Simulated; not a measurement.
# NiSi2/Si/NiSi2: the effect of an inserted layer, part 4 of 7

The clean NiSi2/Si/NiSi2 junction against two with a changed interface. Both electrodes are NiSi2 fluorite(111); the barrier is Si diamond(111) (whole bilayers). In the first transport cell, after relaxation, the nearest pair of electrode and barrier is Si–Si at 2.36 Å, along the normal, at the lower face and Si–Si at 2.36 Å, along the normal, at the upper one. Added layers are forced onto the same net, whatever their own spacing. All share a net of side 3.854 Å, which strains the lower electrode by +0.4 % and the barrier by -0.4 %, against typed lattice constants near PBE's. The first steps treat the bulk electrodes alone.

PBE DFT, plane waves, PAW files (the session's first sound run).

So far, transmission at the Fermi level (a spin, zone mean): step 4 (transmission over a wide range of energy, inserted clean …) 0.0942.

### 5. Conductance on a fine mesh, inserted clean, atomic planes in the barrier 6

Level of this step: PBE DFT, plane waves, PAW files; ballistic transmission by layer matching between semi-infinite leads.

The conductance needs T(E) within ten thermal energies of the Fermi level, on steps under 1.5 kT, and a finer mesh (24×24), since the current can rest on few wavevectors.

input.yaml

```yaml
crystal:
  lattice:
    - [3.854, 0.0, 0.0]
    - [-1.927, 3.3376619062, 0.0]
    - [0.0, 0.0, 76.4298975148]
  atoms:
    - { symbol: Si, position: [0.0, 0.0, 0.0915871959] }
    - { symbol: Si, position: [0.66666667, 0.33333333, 0.1120754891] }
    - { symbol: Ni, position: [0.0, 0.0, 0.1224683395] }
    - { symbol: Si, position: [0.33333333, 0.66666667, 0.1328611898] }
    - { symbol: Si, position: [0.0, 0.0, 0.153349483] }
    - { symbol: Ni, position: [0.33333333, 0.66666667, 0.1637423333] }
    - { symbol: Si, position: [0.66666667, 0.33333333, 0.1741351837] }
    - { symbol: Si, position: [0.33333333, 0.66666667, 0.1946234769] }
    - { symbol: Ni, position: [0.66666667, 0.33333333, 0.2050163272] }
    - { symbol: Si, position: [0.0, 0.0, 0.2154091775] }
    - { symbol: Si, position: [0.66666667, 0.33333333, 0.2358974707] }
    - { symbol: Ni, position: [0.0, 0.0, 0.246290321] }
    - { symbol: Si, position: [0.33333333, 0.66666667, 0.2566831714] }
    - { symbol: Si, position: [0.0, 0.0, 0.2771714646] }
    - { symbol: Ni, position: [0.33333333, 0.66666667, 0.2875643149] }
    - { symbol: Si, position: [0.66666667, 0.33333333, 0.2979571652] }
    - { symbol: Si, position: [0.33333333, 0.66666667, 0.3184454584] }
    - { symbol: Ni, position: [0.66666667, 0.33333333, 0.3288383087] }
    - { symbol: Si, position: [0.0, 0.0, 0.3392311591] }
    - { symbol: Si, position: [0.66666667, 0.33333333, 0.3597194523] }
    - { symbol: Ni, position: [0.0, 0.0, 0.3701123026] }
    - { symbol: Si, position: [0.33333333, 0.66666667, 0.3805051529] }
    - { symbol: Si, position: [0.0, 0.0, 0.4009934461] }
    - { symbol: Ni, position: [0.33333333, 0.66666667, 0.4113862964] }
    - { symbol: Si, position: [0.66666667, 0.33333333, 0.4225668919] }
    - { symbol: Si, position: [0.66666667, 0.33333333, 0.4534371725] }
    - { symbol: Si, position: [0.0, 0.0, 0.4637263611] }
    - { symbol: Si, position: [0.0, 0.0, 0.4947989345] }
    - { symbol: Si, position: [0.33333333, 0.66666667, 0.5052009987] }
    - { symbol: Si, position: [0.33333333, 0.66666667, 0.5362735425] }
    - { symbol: Si, position: [0.66666667, 0.33333333, 0.5465627425] }
    - { symbol: Si, position: [0.66666667, 0.33333333, 0.5774330451] }
    - { symbol: Ni, position: [0.0, 0.0, 0.5886137036] }
    - { symbol: Si, position: [0.33333333, 0.66666667, 0.5990065539] }
    - { symbol: Si, position: [0.0, 0.0, 0.6194948471] }
    - { symbol: Ni, position: [0.33333333, 0.66666667, 0.6298876974] }
    - { symbol: Si, position: [0.66666667, 0.33333333, 0.6402805477] }
    - { symbol: Si, position: [0.33333333, 0.66666667, 0.6607688409] }
    - { symbol: Ni, position: [0.66666667, 0.33333333, 0.6711616913] }
    - { symbol: Si, position: [0.0, 0.0, 0.6815545416] }
    - { symbol: Si, position: [0.66666667, 0.33333333, 0.7020428348] }
    - { symbol: Ni, position: [0.0, 0.0, 0.7124356851] }
    - { symbol: Si, position: [0.33333333, 0.66666667, 0.7228285354] }
    - { symbol: Si, position: [0.0, 0.0, 0.7433168286] }
    - { symbol: Ni, position: [0.33333333, 0.66666667, 0.753709679] }
    - { symbol: Si, position: [0.66666667, 0.33333333, 0.7641025293] }
    - { symbol: Si, position: [0.33333333, 0.66666667, 0.7845908225] }
    - { symbol: Ni, position: [0.66666667, 0.33333333, 0.7949836728] }
    - { symbol: Si, position: [0.0, 0.0, 0.8053765231] }
    - { symbol: Si, position: [0.66666667, 0.33333333, 0.8258648163] }
    - { symbol: Ni, position: [0.0, 0.0, 0.8362576667] }
    - { symbol: Si, position: [0.33333333, 0.66666667, 0.846650517] }
    - { symbol: Si, position: [0.0, 0.0, 0.8671388102] }
    - { symbol: Ni, position: [0.33333333, 0.66666667, 0.8775316605] }
    - { symbol: Si, position: [0.66666667, 0.33333333, 0.8879245109] }
    - { symbol: Si, position: [0.33333333, 0.66666667, 0.9084128041] }
kpoints:
  mp_grid: { grid: [8, 8, 1] }
scf:
  occupations: { method: fermi_dirac, width: 0.1 }
  max_iter: 150
hamiltonian:
  xc: pbe
output:
  transmission:
    kmesh: [24, 24]
    e_range: [-0.26, 0.27]
    de: 0.0375
    leads: [[10, 13], [42, 45]]
```

The run is started by

```console
dft run input.yaml --threads 8 --pin off --max-ram 24576MiB --backend cpu --events-out ev --progress --plain --runs-dir out
```

Numbers of over 12 decimals in the logs are rounded to 6 here.

The log of the run:

```text
[...]
Crystal: 56 atoms, lattice volume = 983.144 Å³
Basis set: ecut = 420 eV, 19299 PW (Γ)
Bands: 280, of which v1, the nominal top of the filled ones, is band 224 counted from 1 (223 counted from 0)
Symmetry: 12 space group operations
[...]
k-points: 10 of 64
[...]
SCF iter   1: F=—  HF=-118882.022590 eV  |F-HF|=—  |Δ(HF+E_count)|=         —  Δρ=1.20e-2  dr2=1.53e1  ethr=1.77e-3  ⟨swp⟩=8.6  Hψ=14037  notcnv=0  defer=98
[...]
SCF iter  11: F=-118881.790100 eV  HF=-118881.790100 eV  |F-HF|=5.97e-8  |Δ(HF+E_count)|=   3.19e-9  Δρ=1.66e-6  dr2=6.52e-8  ethr=2.23e-11  ⟨swp⟩=18.0  Hψ=11889  notcnv=0
SCF 1 converged in 11 iterations: F = -118881.790100 eV  dr2 = 6.52e-8
[...]
transmission: 356 of 3538 steps passed
transmission: 712 of 3538 steps passed
[...]
transmission: 3538 of 3538 steps passed
SCF converged after 11 iterations
Free energy (F): -118881.790100 eV
[...]
Internal energy: -118881.278342 eV  (E = F + TS)
E sigma→0 (E₀):  -118881.534221 eV
Entropy (-TS):   -0.511758 eV (-9.139 meV/atom)
Fermi energy:    8.550517 eV
[...]
--- Band table (eV; the first three rows and the last of 10) ---
  k-point 0: bands = [... 220 lower, 9.5768, 9.7589, 9.7653, 9.7653, 9.7695, 9.7695, 9.8108, 9.9312, ... 52 higher]
  k-point 1: bands = [... 220 lower, 9.1653, 9.2636, 9.2872, 9.3602, 9.3659, 9.4004, 9.4151, 9.5314, ... 52 higher]
  k-point 2: bands = [... 220 lower, 8.3499, 8.4531, 8.4755, 8.5445, 8.5990, 8.6644, 8.6739, 8.7732, ... 52 higher]
  k-point 9: bands = [... 220 lower, 6.9105, 7.2560, 7.2560, 7.5196, 7.6294, 7.9877, 7.9877, 8.9511, ... 52 higher]
--- Transmission ---
  basis      : 121 plane waves across, 58 finite elements along
  points     : 61, standing for a mesh of 24 x 24
  filling    : by the input's occupations and mesh, since the crystals that have channels conduct as metals do. If one of these is a semiconductor, that mesh has misplaced its level
[...]
filled         : 18.5 meV under the level at which it is neutral
    channels       : 1.019097e0 a spin
    conductance    : 6.2279e14 S/m² at 300 K; may be off by some 0.0 % by where its bands' edges are placed, 5.7 % from the k-mesh, 0.9 % from the distance to neutral
    slowest decay  : 0.0192 /Å at (0.3333, 0.1667)
[...]
filled         : 18.5 meV under the level at which it is neutral
    channels       : 1.019097e0 a spin
[...]
slowest decay  : 0.0192 /Å at (0.3333, 0.1667)
  junction   : crystal 0 to crystal 1, 20.40 to 56.03 Å
    transmission   : 1.254752e-1 a spin
    conductance    : 7.3301e13 S/m² at 300 K (6.2231e13 on every other point, 7.3176e13 on every other energy)
    error estimate : 0.2 % from the energy spacing and 0.0 % from band edges of the leads and from resonances (wavevectors taken as independent; lower de), 27.4 % from the k-mesh, 13.7 % from the steps of its leads' Hamiltonians or their offsets (lay more layers), 3.2 % from the distance to neutral
    resistance     : 1.2037e-2 Ω µm² beyond half of each lead's own
```

Wall time 2.6 min (8 threads of Arm Neoverse V2, shared host); peak memory 11 GiB; 17 min of CPU time.

Numbers from this step:

- transmission at the Fermi level (a spin, zone mean): 0.1255
- channels of the lower lead: 1.019
- channels of the upper lead: 1.019
- ballistic conductance of the lower lead: 6.23e14 S/m²
- ballistic conductance of the upper lead: 6.23e14 S/m²
- junction conductance: 7.33e13 S/m²
- error estimates by source, in the log's order: 0.2, 0, 27.4, 13.7, 3.2 %
- resistance-area product beyond the leads: 0.01204 Ω um²

One spin. Transmission, zone mean against energy, zero at the Fermi level:

```
energy (eV)  transmission, zone mean
     -0.260                    0.100
     -0.223                    0.107
     -0.185                    0.133
     -0.147                    0.129
     -0.110                    0.134
     -0.072                    0.135
     -0.035                    0.127
      0.003                    0.125
      0.040                    0.109
      0.077                    0.110
      0.115                   0.0984
      0.152                    0.105
      0.190                    0.111
      0.228                    0.117
      0.265                    0.106
```

One spin. The open channels, zone mean, lower lead = upper lead by energy, zero at the Fermi level:

```
energy (eV)  open channels, zone mean, lower lead = upper lead
     -0.260                                              0.842
     -0.223                                              0.873
     -0.185                                              0.894
     -0.147                                              0.936
     -0.110                                              0.988
     -0.072                                               1.01
     -0.035                                               1.03
      0.003                                               1.02
      0.040                                               1.06
      0.077                                               1.08
      0.115                                               1.13
      0.152                                               1.14
      0.190                                               1.16
      0.228                                               1.24
      0.265                                               1.28
```

Transmission over k1 and k2. At 0.0025 eV from the Fermi level.

Values, 12 rows by 16 columns, each cell a mean:
```
0.004 0.006 0.007 0.003 0.000 0.000 0.004 0.008 0.005 0.004 0.002 0.000 0.000 0.000 0.000 0.002
0.002 0.008 0.053 0.416 0.317 0.021 0.333 0.393 0.062 0.014 0.001 0.000 0.000 0.000 0.000 0.000
0.000 0.001 0.509 0.591 0.191 0.102 0.106 0.142 0.618 0.302 0.267 0.000 0.000 0.000 0.000 0.000
0.000 0.000 0.015 0.069 0.151 0.266 0.062 0.143 0.217 0.146 0.043 0.006 0.000 0.000 0.000 0.000
0.003 0.005 0.353 0.084 0.106 0.058 0.551 0.793 0.501 0.144 0.088 0.090 0.337 0.032 0.003 0.003
0.005 0.008 0.210 0.593 0.182 0.224 0.596 0.325 0.173 0.678 0.214 0.177 0.493 0.388 0.014 0.005
0.004 0.004 0.014 0.395 0.147 0.173 0.168 0.646 0.467 0.770 0.467 0.123 0.131 0.428 0.074 0.007
0.001 0.001 0.001 0.001 0.275 0.040 0.093 0.171 0.305 0.357 0.193 0.173 0.116 0.049 0.267 0.001
0.000 0.000 0.000 0.000 0.000 0.000 0.323 0.134 0.205 0.119 0.123 0.155 0.161 0.116 0.267 0.000
0.000 0.000 0.000 0.000 0.000 0.000 0.031 0.374 0.576 0.281 0.052 0.068 0.449 0.703 0.073 0.003
0.002 0.000 0.000 0.000 0.000 0.000 0.003 0.007 0.020 0.069 0.267 0.000 0.295 0.046 0.015 0.006
0.004 0.003 0.001 0.000 0.000 0.000 0.003 0.004 0.005 0.004 0.001 0.000 0.000 0.001 0.004 0.004
```
Columns: k1 (b1) from -0.5 to 0.458; rows upwards: k2 (b2) from -0.5 to 0.458.

G = 7.3e13 S/m² (1/G = 0.0136 Ω µm²). The largest error estimate is 27 %, from the mesh across the current. In the worse lead the potential repeats within 11 meV, which the program lets pass, though it still puts 14 % of error on the junction's conductance through them. By hand, Landauer's formula with T at one energy: G = (e²/h) ΣT / A = 3.874e-5 S × 0.251 / 12.86 Å² = 7.6e13 S/m², with T summed over both spins. The printed value averages T over the Fermi window and is 0.97 times this.

### 6. Relaxation, 15 atoms, inserted 1 monolayer of La at the left face

This step: PBE DFT, plane waves, PAW files.

System of this step: NiSi2/1 monolayer of La/Si/NiSi2. The cell holds 15 atoms: 12 Si, 2 Ni and 1 La. Cell: a = 3.854 Å, b = 3.854 Å, c = 37.218 Å, α = 90.0°, β = 90.0°, γ = 120.0°. Vacuum lies along c.

The new interface needs a relaxation of its own, since bond lengths at the faces set the dipole and the overlap. A short slab in vacuum serves: only the barrier and the layers next to it are taken over, and later cells can add or drop layers in the barrier's middle. The dipole correction removes the field that unlike faces would set up across the vacuum.

input.yaml

```yaml
crystal:
  lattice:
    - [3.854, 0.0, 0.0]
    - [-1.927, 3.3376619062, 0.0]
    - [0.0, 0.0, 37.2184552639]
  atoms:
    - { symbol: Si, position: [0.33333333, 0.66666667, 0.2149471262] }
    - { symbol: Si, position: [0.0, 0.0, 0.256952844] }
    - { symbol: Ni, position: [0.33333333, 0.66666667, 0.2779557029] }
    - { symbol: Si, position: [0.66666667, 0.33333333, 0.2989585618] }
    - { symbol: La, position: [0.0, 0.0, 0.3618661504] }
    - { symbol: Si, position: [0.0, 0.0, 0.4486510526] }
    - { symbol: Si, position: [0.33333333, 0.66666667, 0.4699176236] }
    - { symbol: Si, position: [0.33333333, 0.66666667, 0.5337173364] }
    - { symbol: Si, position: [0.66666667, 0.33333333, 0.5549839073] }
    - { symbol: Si, position: [0.66666667, 0.33333333, 0.6187836202] }
    - { symbol: Si, position: [0.0, 0.0, 0.6400501911] }
    - { symbol: Si, position: [0.0, 0.0, 0.7010414382] }
    - { symbol: Ni, position: [0.33333333, 0.66666667, 0.7220442971] }
    - { symbol: Si, position: [0.66666667, 0.33333333, 0.743047156] }
    - { symbol: Si, position: [0.33333333, 0.66666667, 0.7850528738] }
kpoints:
  mp_grid: { grid: [8, 8, 1] }
scf:
  occupations: { method: fermi_dirac, width: 0.1 }
  max_iter: 150
hamiltonian:
  xc: pbe
efield:
  axis: 3
  dipole_correction: true
relax:
  f_tol: 0.04
  max_steps: 60
output:
  forces: true
```

The log of the run:

```text
[...]
Crystal: 15 atoms, lattice volume = 478.754 Å³
Basis set: ecut = 420 eV, 9389 PW (Γ), exchange–correlation on 54×54×500 points (8 copies of the dense FFT grid, shifted against one another)
Bands: 63, of which v1, the nominal top of the filled ones, is band 48 counted from 1 (47 counted from 0)
Symmetry: 6 space group operations
[...]
k-points: 10 of 64 (time reversal used)
[...]
SCF iter   1: F=—  HF=-25558.560800 eV  |F-HF|=—  |Δ(HF+E_count)|=         —  Δρ=9.75e-3  dr2=1.86e1  ethr=1.77e-3  p=0.012 e·Å  D=4.71e-3 V/Å  ΔV_dip=-0.18 eV  dr2_dipole=1.78e1  V_vac-E_F(+/−)=4.66/4.84 eV  ⟨swp⟩=8.2  Hψ=3197  notcnv=0
[...]
SCF iter   8: F=-25558.284934 eV  HF=-25558.284986 eV  |F-HF|=5.17e-5  |Δ(HF+E_count)|=   1.82e-6  Δρ=2.49e-5  dr2=2.98e-5  ethr=4.21e-8  p=-0.032 e·Å  D=-1.21e-2 V/Å  ΔV_dip=0.45 eV  dr2_dipole=2.77e-5  V_vac-E_F(+/−)=5.22/4.77 eV  ⟨swp⟩=4.0  Hψ=2370  notcnv=0
SCF 1 converged in 8 iterations: F = -25558.284934 eV  dr2 = 2.98e-5
[...]
relax step   1: F+E_penalty+E_count = -25558.28493406 eV  Δ(F+E_penalty+E_count) = +0.000e0 eV  max|allowed force component| = 8.988e-1 eV/Å  Δτ_max = 0.0000 Å  (8 SCF iters, dr2 threshold 4.00e-5 eV, accepted)
[...]
SCF iter   1: F=—  HF=-25558.857054 eV  |F-HF|=—  |Δ(HF+E_count)|=         —  Δρ=9.06e-3  dr2=7.18e0  ethr=3.10e-3  p=-0.032 e·Å  D=-1.21e-2 V/Å  ΔV_dip=0.45 eV  dr2_dipole=4.30e0  V_vac-E_F(+/−)=5.30/4.85 eV  ⟨swp⟩=6.8  Hψ=2034  notcnv=0
[...]
SCF iter   8: F=-25558.697224 eV  HF=-25558.697240 eV  |F-HF|=1.60e-5  |Δ(HF+E_count)|=   5.66e-6  Δρ=3.78e-5  dr2=2.39e-5  ethr=5.31e-8  p=-0.023 e·Å  D=-8.59e-3 V/Å  ΔV_dip=0.32 eV  dr2_dipole=9.40e-7  V_vac-E_F(+/−)=5.26/4.94 eV  ⟨swp⟩=4.0  Hψ=2859  notcnv=0
SCF 2 converged in 8 iterations: F = -25558.697224 eV  dr2 = 2.39e-5
relax step   2: F+E_penalty+E_count = -25558.69722441 eV  Δ(F+E_penalty+E_count) = -4.123e-1 eV  max|allowed force component| = 7.089e-1 eV/Å  Δτ_max = 0.1938 Å  (8 SCF iters, dr2 threshold 5.05e-5 eV, accepted)
SCF iter   1: F=—  HF=-25558.909717 eV  |F-HF|=—  |Δ(HF+E_count)|=         —  Δρ=7.89e-3  dr2=4.79e0  ethr=3.10e-3  p=-0.023 e·Å  D=-8.59e-3 V/Å  ΔV_dip=0.32 eV  dr2_dipole=2.68e0  V_vac-E_F(+/−)=5.33/5.01 eV  ⟨swp⟩=4.2  Hψ=1847  notcnv=0
[...]
SCF iter   8: F=-25558.799866 eV  HF=-25558.799877 eV  |F-HF|=1.05e-5  |Δ(HF+E_count)|=   1.02e-5  Δρ=3.51e-5  dr2=1.32e-5  ethr=3.31e-8  p=-0.017 e·Å  D=-6.35e-3 V/Å  ΔV_dip=0.24 eV  dr2_dipole=1.43e-6  V_vac-E_F(+/−)=5.30/5.07 eV  ⟨swp⟩=4.0  Hψ=2604  notcnv=0
SCF 3 converged in 8 iterations: F = -25558.799866 eV  dr2 = 1.32e-5
relax step   3: F+E_penalty+E_count = -25558.79986643 eV  Δ(F+E_penalty+E_count) = -1.026e-1 eV  max|allowed force component| = 3.549e-1 eV/Å  Δτ_max = 0.1938 Å  (8 SCF iters, dr2 threshold 3.14e-5 eV, accepted)
[...]
relax step   4: F+E_penalty+E_count = -25558.81105170 eV  Δ(F+E_penalty+E_count) = -1.119e-2 eV  max|allowed force component| = 2.568e-1 eV/Å  Δτ_max = 0.1256 Å  (7 SCF iters, dr2 threshold 3.16e-5 eV, accepted)
[...]
relax step   5: F+E_penalty+E_count = -25558.81914387 eV  Δ(F+E_penalty+E_count) = -8.092e-3 eV  max|allowed force component| = 3.248e-2 eV/Å  Δτ_max = 0.0401 Å  (6 SCF iters, dr2 threshold 1.65e-5 eV, accepted)
[...]
SCF iter   5: F=-25558.819157 eV  HF=-25558.819157 eV  |F-HF|=1.02e-9  |Δ(HF+E_count)|=   1.88e-8  Δρ=2.24e-6  dr2=2.97e-8  ethr=1.05e-10  p=-0.019 e·Å  D=-7.23e-3 V/Å  ΔV_dip=0.27 eV  dr2_dipole=3.11e-9  V_vac-E_F(+/−)=5.31/5.04 eV  ⟨swp⟩=5.1  Hψ=2387  notcnv=0
SCF 6 converged in 5 iterations: F = -25558.819157 eV  dr2 = 2.97e-8
relax step   6: F+E_penalty+E_count = -25558.81915693 eV  Δ(F+E_penalty+E_count) = -1.306e-5 eV  max|allowed force component| = 3.248e-2 eV/Å  Δτ_max = 0.0000 Å  (5 SCF iters, accepted)
SCF converged after 5 iterations
Free energy (F): -25558.819157 eV
[...]
Internal energy: -25558.608589 eV  (E = F + TS)
E sigma→0 (E₀):  -25558.713873 eV
Entropy (-TS):   -0.210568 eV (-14.038 meV/atom)
Fermi energy:    2.833850 eV
Dipole field:    D = -0.007186 V/Å  (p = -0.019013 e·Å, saw-weighted, corrected)
Work function:   Φ+ = 5.3059 eV   Φ− = 5.0385 eV
[...]
--- Forces (eV/Å), atoms counted from 1 ---
  atom   1  Si     0.00000000     0.00000000     0.00779356
  atom   2  Si     0.00000000     0.00000000     0.00214211
  atom   3  Ni    -0.00000000    -0.00000000    -0.01645563
  atom   4  Si     0.00000000     0.00000000     0.00636708
  atom   5  La    -0.00000000    -0.00000000    -0.00394395
  atom   6  Si    -0.00000000    -0.00000000    -0.03248330
  atom   7  Si     0.00000000     0.00000000     0.02675676
  atom   8  Si     0.00000000    -0.00000000     0.01420590
  atom   9  Si     0.00000000     0.00000000    -0.00635628
  atom  10  Si    -0.00000000    -0.00000000    -0.00652615
  atom  11  Si     0.00000000     0.00000000     0.00476017
  atom  12  Si     0.00000000     0.00000000     0.00864803
  atom  13  Ni    -0.00000000    -0.00000000    -0.00101975
  atom  14  Si    -0.00000000    -0.00000000     0.00182130
  atom  15  Si    -0.00000000    -0.00000000    -0.00571413
  max |Σ_I F_I| component: 4.28e-6 eV/Å
--- Relaxed structure (6 steps of the walk, 6 accepted, 0 SCFs on fresh bases) ---
  F+E_penalty+E_count = -25558.81915693 eV   max|allowed force component| = 3.248e-2 eV/Å
  atoms:
    - { symbol: Si, position: [0.333333, 0.666667, 0.226696] }
    - { symbol: Si, position: [2.9388000606695306e-17, -3.289549701252717e-17, 0.263002] }
    - { symbol: Ni, position: [0.333333, 0.666667, 0.290038] }
    - { symbol: Si, position: [0.666667, 0.333333, 0.307483] }
    - { symbol: La, position: [1.6471545634961928e-17, -3.289549701252717e-17, 0.359819] }
    - { symbol: Si, position: [1.0879317079447158e-17, -3.289549701252719e-17, 0.443099] }
    - { symbol: Si, position: [0.333333, 0.666667, 0.464739] }
    - { symbol: Si, position: [0.333333, 0.666667, 0.528771] }
    - { symbol: Si, position: [0.666667, 0.333333, 0.549985] }
    - { symbol: Si, position: [0.666667, 0.333333, 0.613952] }
    - { symbol: Si, position: [1.1751885133743074e-17, -3.289549701252718e-17, 0.635045] }
    - { symbol: Si, position: [1.5774079932059333e-17, -3.289549701252718e-17, 0.698557] }
    - { symbol: Ni, position: [0.333333, 0.666667, 0.721392] }
    - { symbol: Si, position: [0.666667, 0.333333, 0.742167] }
    - { symbol: Si, position: [0.333333, 0.666667, 0.783225] }
```

It took 18 s on 8 threads; peak memory 1.5 GiB; 2.2 min of CPU time.

Relaxation path:

```
step  energy less that of the first step (eV)  largest force component (eV/Å)
   1                                   0.0000                          0.8988
   2                                  -0.4123                          0.7089
   3                                  -0.5149                          0.3549
   4                                  -0.5261                          0.2568
   5                                  -0.5342                          0.0325
   6                                  -0.5342                          0.0325
```

The run keeps the 6 symmetry operations that it works with, so distortions that break them were not tested.

The atoms that moved most (Å):

```
atom     dx     dy      dz  length
 Ni3  0.000  0.000   0.450   0.450
 Si1  0.000  0.000   0.437   0.437
 Si4  0.000  0.000   0.317   0.317
 Si2  0.000  0.000   0.225   0.225
 Si6  0.000  0.000  -0.207   0.207
 Si7  0.000  0.000  -0.193   0.193
Si11  0.000  0.000  -0.186   0.186
 Si9  0.000  0.000  -0.186   0.186
```

This step gave:

```yaml
free_energy: -25558.8192 eV
fermi_energy: 2.834 eV
work_function_upper_face: 5.306 eV
work_function_lower_face: 5.038 eV
dipole_moment: -0.01901 e·Å
dipole_field: -0.007186 V/Å
```

The largest force component on a free atom ends at 0.032 eV/Å. The work functions of the outer faces are 5.04 and 5.31 eV.

(Part 4 of 7 ends here.)

[Logs are printed without paths, hosts, clocks, repeated set-up lines and the standing remarks that a program may print on its own settings, such as how far it seeks lower states.]

[Hosts, paths, dates, database ids (printed as entryN), source tags and the programs' standing remarks are cut or masked in the printed files.]
